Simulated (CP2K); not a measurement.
**Near-edge X-ray absorption of cyclobutane by TDDFT**

Where do the core excitations of cyclobutane lie (C K edge), and which settings decide that?

Method: linear-response TDDFT with core-valence separation, all-electron GAPW, in CP2K 2026.2.

Most raw output is cut from this account.

**1. The starting structure**

Bond lengths: C1–C2 1.543 Å, C2–C3 1.543 Å, C1–C4 1.543 Å, C3–C4 1.543 Å, C1–H5 1.096 Å, C1–H6 1.093 Å, C2–H7 1.096 Å, C2–H8 1.093 Å, C3–H9 1.093 Å, C3–H10 1.096 Å, C4–H11 1.096 Å, C4–H12 1.093 Å. Angles: C1–C2–C3 87.2°, C1–C2–H7 113.8°, C1–C2–H8 115.9°, C3–C2–H7 113.8°, C3–C2–H8 115.9°, H7–C2–H8 109.2°, C2–C1–C4 87.2°, C2–C1–H5 113.8°, C2–C1–H6 115.9°, C4–C1–H5 113.8°, C4–C1–H6 115.9°, H5–C1–H6 109.2°, C2–C3–C4 87.2°, C2–C3–H9 115.9°.

**2. Geometry**

The start structure is a rough guess, built from the bonding pattern.

Contents of run.inp:

```
&GLOBAL
  PROJECT mol
  RUN_TYPE GEO_OPT
  PRINT_LEVEL LOW
  PREFERRED_DIAG_LIBRARY SCALAPACK
&END GLOBAL
&MOTION
  &GEO_OPT
    OPTIMIZER BFGS
    MAX_ITER 60
    MAX_FORCE 6.0E-4
    MAX_DR 6.0E-3
    RMS_DR 3.0E-3
  &END GEO_OPT
&END MOTION
&FORCE_EVAL
  &DFT
    BASIS_SET_FILE_NAME BASIS_MOLOPT_UZH
    POTENTIAL_FILE_NAME POTENTIAL_UZH
    CHARGE 0
    &MGRID
      CUTOFF 320
      REL_CUTOFF 40
    &END MGRID
    &SCF
      EPS_SCF 1.0E-6
      MAX_SCF 60
    &END SCF
    &XC
      &XC_FUNCTIONAL PBE
      &END XC_FUNCTIONAL
    &END XC
  &END DFT
  &SUBSYS
    &CELL
      ABC 11 11 11
      PERIODIC XYZ
    &END CELL
    &TOPOLOGY
      &CENTER_COORDINATES
      &END CENTER_COORDINATES
    &END TOPOLOGY
    &COORD
      C     0.294200    0.895000   -0.522800
      C     1.027100   -0.306500    0.109600
      C    -0.312500   -0.671300    0.782600
      C    -1.008700    0.082900   -0.369400
      H     0.323600    1.803100    0.090200
      H     0.582800    1.144200   -1.546800
      H     1.371300   -1.048200   -0.620300
      H     1.849200   -0.061100    0.786200
      H    -0.534000   -1.738800    0.856100
      H    -0.454700   -0.206200    1.764900
      H    -1.240300   -0.548700   -1.234800
      H    -1.898000    0.655600   -0.095500
    &END COORD
    &KIND C
      BASIS_SET TZV2P-MOLOPT-PBE-GTH-q4
      POTENTIAL GTH-PBE-q4
    &END KIND
    &KIND H
      BASIS_SET TZV2P-MOLOPT-PBE-GTH-q1
      POTENTIAL GTH-PBE-q1
    &END KIND
  &END SUBSYS
&END FORCE_EVAL
```

Launch:

```bash
> OMP_NUM_THREADS=2 cp2k.psmp -i run.inp -o run.out
```

The job ended after 75 s (2 threads of Arm Neoverse V2, shared host; peak memory 0.74 GiB).

The optimisation converged. Bond lengths (Å): C1–C2 1.554, C1–C4 1.555, C2–C3 1.555, C3–C4 1.555, C–H 1.097.

**3. C K edge, PBEh(45%), aug-cc-pVDZ**

One atom of each bonding pattern is excited: C1 (bonded to 2 C and 2 H), counted 4 times.

Contents of run.inp:

```
&GLOBAL
  PROJECT mol
  RUN_TYPE ENERGY
  PRINT_LEVEL LOW
  PREFERRED_DIAG_LIBRARY SCALAPACK
&END GLOBAL
&FORCE_EVAL
  &DFT
    BASIS_SET_FILE_NAME EMSL_BASIS_SETS
    POTENTIAL_FILE_NAME POTENTIAL
    AUTO_BASIS RI_XAS MEDIUM
    CHARGE 0
    &MGRID
      CUTOFF 300
      REL_CUTOFF 50
      NGRIDS 5
    &END MGRID
    &QS
      METHOD GAPW
    &END QS
    &POISSON
      PERIODIC NONE
      PSOLVER WAVELET
    &END POISSON
    &SCF
      SCF_GUESS ATOMIC
      EPS_SCF 1.0E-07
      MAX_SCF 60
    &END SCF
    &XC
      &XC_FUNCTIONAL
        &HYB_GGA_XC_PBEH
          _BETA 0.45
        &END HYB_GGA_XC_PBEH
      &END XC_FUNCTIONAL
      &HF
        FRACTION 0.45
        &MEMORY
          MAX_MEMORY 3600
        &END MEMORY
      &END HF
    &END XC
    &XAS_TDP
      &DONOR_STATES
        DEFINE_EXCITED BY_INDEX
        ATOM_LIST 1
        STATE_TYPES 1s
        N_SEARCH 4
        LOCALIZE
      &END DONOR_STATES
      TAMM_DANCOFF T
      N_EXCITED 30
      GRID C 150 200
      &KERNEL
        RI_REGION 3
        &XC_FUNCTIONAL
          &HYB_GGA_XC_PBEH
            _BETA 0.45
          &END HYB_GGA_XC_PBEH
        &END XC_FUNCTIONAL
        &EXACT_EXCHANGE
          FRACTION 0.45
        &END EXACT_EXCHANGE
      &END KERNEL
    &END XAS_TDP
    &LOCALIZE
    &END LOCALIZE
  &END DFT
  &SUBSYS
    &CELL
      ABC 12 12 12
      PERIODIC NONE
    &END CELL
    &TOPOLOGY
      &CENTER_COORDINATES
      &END CENTER_COORDINATES
    &END TOPOLOGY
    &COORD
      C     0.302608    0.882857   -0.565176
      C     1.045095   -0.286103    0.140434
      C    -0.314460   -0.717930    0.758642
      C    -1.032625    0.120295   -0.335948
      H     0.345792    1.803921    0.032093
      H     0.585828    1.124169   -1.597550
      H     1.411585   -1.026430   -0.583622
      H     1.863465   -0.034425    0.826845
      H    -0.537414   -1.791220    0.812994
      H    -0.457926   -0.282141    1.756838
      H    -1.297997   -0.496617   -1.205311
      H    -1.913949    0.703625   -0.040239
    &END COORD
    &KIND C
      BASIS_SET aug-cc-pVDZ
      POTENTIAL ALL
    &END KIND
    &KIND H
      BASIS_SET aug-cc-pVDZ
      POTENTIAL ALL
    &END KIND
  &END SUBSYS
&END FORCE_EVAL
```

It took 35 s on 2 threads; peak memory 1.5 GiB.

164 basis functions. The leading line of an atom is its first one with 35 % of the strongest within 2.5 eV of its lowest line over the strength cut. The first lines with a strength over 0.0015, states within 0.01 eV together:

```csv
atom,energy (eV),states,"strength, one atom"
"C1 (bonded to 2 C and 2 H), 4 alike",283.73,1,0.0069
,284.08,1,0.0156
,284.42,1,0.0084
,285.45,1,0.0048
,285.75,1,0.0050
,285.95,1,0.0151
,286.09,2,0.0187
```

On this uncorrected scale the thresholds (GW2X ionisation energy less its shift, from the run below) lie at C1 285.6 eV; lines above them are discretised continuum.

Broadened with Gaussians of full width 0.5 eV, alike atoms added (oscillator strength per eV; rows of zeros left out):

```csv
E (eV),sum
283.25,0.004
283.50,0.032
283.75,0.087
284.00,0.140
284.25,0.135
284.50,0.078
284.75,0.022
285.00,0.006
285.25,0.031
285.50,0.086
285.75,0.177
286.00,0.266
286.25,0.192
286.50,0.104
286.75,0.064
287.00,0.080
287.25,0.091
287.50,0.110
287.75,0.112
288.00,0.100
288.25,0.117
288.50,0.117
288.75,0.054
289.00,0.009
289.25,0.002
289.50,0.009
289.75,0.039
290.00,0.050
290.25,0.036
290.50,0.053
```

**4. GW2X correction, C K edge**

Changed: GW2X switched on. The orbitals of the earlier run with this functional and basis are copied in, so most of the SCF is skipped.

run.inp, as its differences from that of step 3:

```diff
@@ -25,3 +25,3 @@
     &SCF
-      SCF_GUESS ATOMIC
+      SCF_GUESS RESTART
       EPS_SCF 1.0E-07
@@ -64,2 +64,4 @@
       &END KERNEL
+      &GW2X
+      &END GW2X
     &END XAS_TDP
```

Run time: 14 s. Hardware: 2 threads; peak memory 1.5 GiB; 25 s of CPU time.

The closing ENERGY line (-156.104 Ha) differs from the SCF total energy (-157.062 Ha); it is printed after the GW2X step and isn't used here.

Against PBEh(45%) in aug-cc-pVDZ, the leading line moves by +5.92 eV, to 289.65 eV.

```csv
atom,GW2X shift (eV),core ionisation energy (eV),leading line (eV),term value (eV)
C1,5.92,291.53,289.65,1.88
```

**5. Another functional, C K edge**

Changed: functional from PBEh(45%) to PBEh(60%).

run.inp, as its differences from that of step 3:

```diff
@@ -32,3 +32,3 @@
         &HYB_GGA_XC_PBEH
-          _BETA 0.45
+          _BETA 0.60
         &END HYB_GGA_XC_PBEH
@@ -36,3 +36,3 @@
       &HF
-        FRACTION 0.45
+        FRACTION 0.6
         &MEMORY
@@ -57,3 +57,3 @@
           &HYB_GGA_XC_PBEH
-            _BETA 0.45
+            _BETA 0.60
           &END HYB_GGA_XC_PBEH
@@ -61,3 +61,3 @@
         &EXACT_EXCHANGE
-          FRACTION 0.45
+          FRACTION 0.6
         &END EXACT_EXCHANGE
```

Wall time 37 s (2 threads); peak memory 1.5 GiB.

Against PBEh(45%) in aug-cc-pVDZ, the leading line moves by +4.77 eV, to 288.50 eV; the strength of C1's goes from 0.0069 to 0.0126. The next line of C1 over the strength cut lies 0.26 eV higher, against 0.35.

**6. GW2X on another functional, C K edge**

Changed: functional from PBEh(45%) to PBEh(60%) and GW2X switched on. The orbitals of the earlier run with this functional and basis are copied in, so most of the SCF is skipped.

run.inp, as its differences from that of step 3:

```diff
@@ -25,3 +25,3 @@
     &SCF
-      SCF_GUESS ATOMIC
+      SCF_GUESS RESTART
       EPS_SCF 1.0E-07
@@ -32,3 +32,3 @@
         &HYB_GGA_XC_PBEH
-          _BETA 0.45
+          _BETA 0.60
         &END HYB_GGA_XC_PBEH
@@ -36,3 +36,3 @@
       &HF
-        FRACTION 0.45
+        FRACTION 0.6
         &MEMORY
@@ -57,3 +57,3 @@
           &HYB_GGA_XC_PBEH
-            _BETA 0.45
+            _BETA 0.60
           &END HYB_GGA_XC_PBEH
@@ -61,5 +61,7 @@
         &EXACT_EXCHANGE
-          FRACTION 0.45
+          FRACTION 0.6
         &END EXACT_EXCHANGE
       &END KERNEL
+      &GW2X
+      &END GW2X
     &END XAS_TDP
```

Wall time 15 s (2 threads); peak memory 1.5 GiB.

The closing ENERGY line (-156.107 Ha) differs from the SCF total energy (-157.086 Ha); it is printed after the GW2X step and isn't used here.

Against PBEh(45%) in aug-cc-pVDZ, the leading line moves by +5.29 eV, to 289.02 eV. The next line of C1 over the strength cut lies 0.26 eV higher, against 0.35.

```csv
atom,GW2X shift (eV),core ionisation energy (eV),leading line (eV),term value (eV)
C1,0.52,291.65,289.02,2.63
```

**7. Another basis, C K edge**

Changed: basis from aug-cc-pVDZ to pc-1.

run.inp, as its differences from that of step 3:

```diff
@@ -92,3 +92,3 @@
     &KIND C
-      BASIS_SET aug-cc-pVDZ
+      BASIS_SET pc-1
       POTENTIAL ALL
@@ -96,3 +96,3 @@
     &KIND H
-      BASIS_SET aug-cc-pVDZ
+      BASIS_SET pc-1
       POTENTIAL ALL
```

Wall time 20 s (2 threads); peak memory 1.1 GiB.

Against PBEh(45%) in aug-cc-pVDZ, the leading line moves by +0.51 eV, to 284.24 eV; the strength of C1's goes from 0.0069 to 0.0165. The next line of C1 over the strength cut lies 0.13 eV higher, against 0.35.

```csv
atom,energy (eV),states,"strength, one atom"
"C1 (bonded to 2 C and 2 H), 4 alike",284.24,1,0.0165
,284.37,1,0.0232
,284.89,1,0.0305
,285.52,1,0.0042
```

**8. The C K edge level by level**

```csv
level,exact exchange (%),C1 (eV)
PBEh(45%),45,283.73
PBEh(60%),60,288.50
PBEh(45%) + GW2X,45,289.65
PBEh(60%) + GW2X,60,289.02
```

Leading lines.

**9. Summary of results**

```json
{"C 1s ionisation energy, PBEh(45%) + GW2X": "C1 291.53 eV", "C K edge, leading lines, PBEh(45%) + GW2X": "C1 289.65 eV"}
```

**Reading.** With GW2X the ionisation energy of C1 follows the functional less (291.53 and 291.65 eV) than the term value does (1.88 and 2.63 eV). At the C K edge the leading line of C1 moves from 283.7 eV (PBEh(45%)) to 288.5 eV (PBEh(60%)); with GW2X it lies at 289.6 eV (PBEh(45%)) and 289.0 eV (PBEh(60%)). Lines are vertical, at one geometry, with no vibrational structure. GW2X ionisation energies and lines can be off by 1 to 2 eV either way, and a good line position may hide errors that cancel. These values hold no scalar relativity, about 0.1 eV for C 1s. Rydberg lines, and the discretised continuum above threshold, depend on the basis and the box.

[Logs are printed without paths, hosts, clocks, repeated set-up lines and the standing remarks that a program may print on its own settings, such as how far it seeks lower states.]

[Hosts, paths, dates, database ids (printed as entryN), source tags and the programs' standing remarks are cut or masked in the printed files.]
